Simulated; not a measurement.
The crystal is AlN (4H polytype) (P6_3mc).

```yaml
crystal:
  lattice:
    - [3.12023, 0.00000, 0.00000]
    - [-1.56011, 2.70220, 0.00000]
    - [0.00000, 0.00000, 10.11022]
  atoms:
    - { symbol: Al, position: [0.00000, 0.00000, 0.99875] }
    - { symbol: Al, position: [0.33333, 0.66667, 0.24983] }
    - { symbol: Al, position: [0.00000, 0.00000, 0.49875] }
    - { symbol: Al, position: [0.66667, 0.33333, 0.74983] }
    - { symbol: N, position: [0.00000, 0.00000, 0.18822] }
    - { symbol: N, position: [0.33333, 0.66667, 0.43821] }
    - { symbol: N, position: [0.00000, 0.00000, 0.68822] }
    - { symbol: N, position: [0.66667, 0.33333, 0.93821] }
```

The structure was relaxed with PBE. The runs that relaxed it are not among those shown.

Gaps computed with an electronic-structure code without a self-energy: LDA 3.92 eV, PBE 4.01 eV, PBE0 6.00 eV and DDH-PBE0 5.74 eV.

**Question.** Estimate the G0W0@PBE gap with 6×6×2 mesh, 254 empty bands, screening to 120 eV, PAW set soft_1 files.

About 5.30 eV: on its mesh the run moves the gap from 4.01 eV by +1.29 eV. Among the scalar-relativistic levels given, DDH-PBE0 is nearest (+0.44 eV). Bands and cutoff are finite, so the gap is not at the basis limit. The miss can reach some tenths of an eV and take either sign; the mesh is an error of its own.

Measured cost of this study's runs, whether or not they are used above (AlN, 8 atoms, cutoff 420 eV), all on 4 threads of Arm Neoverse V1, shared host:

| run | level | k-mesh | empty bands | screening cutoff | frequencies | wall time |
| --- | --- | --- | --- | --- | --- | --- |
| SCF and bands | PBE | 12×12×2 | – | – | – | 3.7 s |
| G0W0 | PBE | 6×6×2 | 254 | 120 eV | contour deformation | 86 s |
| SCF and bands | PBE0 | 6×6×2 | – | – | – | 30 s |
| SCF and bands | LDA | 12×12×2 | – | – | – | 2.3 s |
| SCF and bands | dielectric-dependent PBE0 | 6×6×2 | – | – | – | 55 s |

[Paths, hosts, dates, memory and timing lines, banners, echoed tables and standing remarks are left out of the program output.]

[Logs are printed without paths, hosts, clocks, repeated set-up lines and the standing remarks that a program may print on its own settings, such as how far it seeks lower states.]

[Runs of the session that timed out or met a known fault of the program may be left out.]

[Cells called generated may have been cut or substituted from an entry of the Crystallography Open Database or the Materials Project.]

[Hosts, paths, dates, database ids (printed as entryN), source tags and the programs' standing remarks are cut or masked in the printed files.]
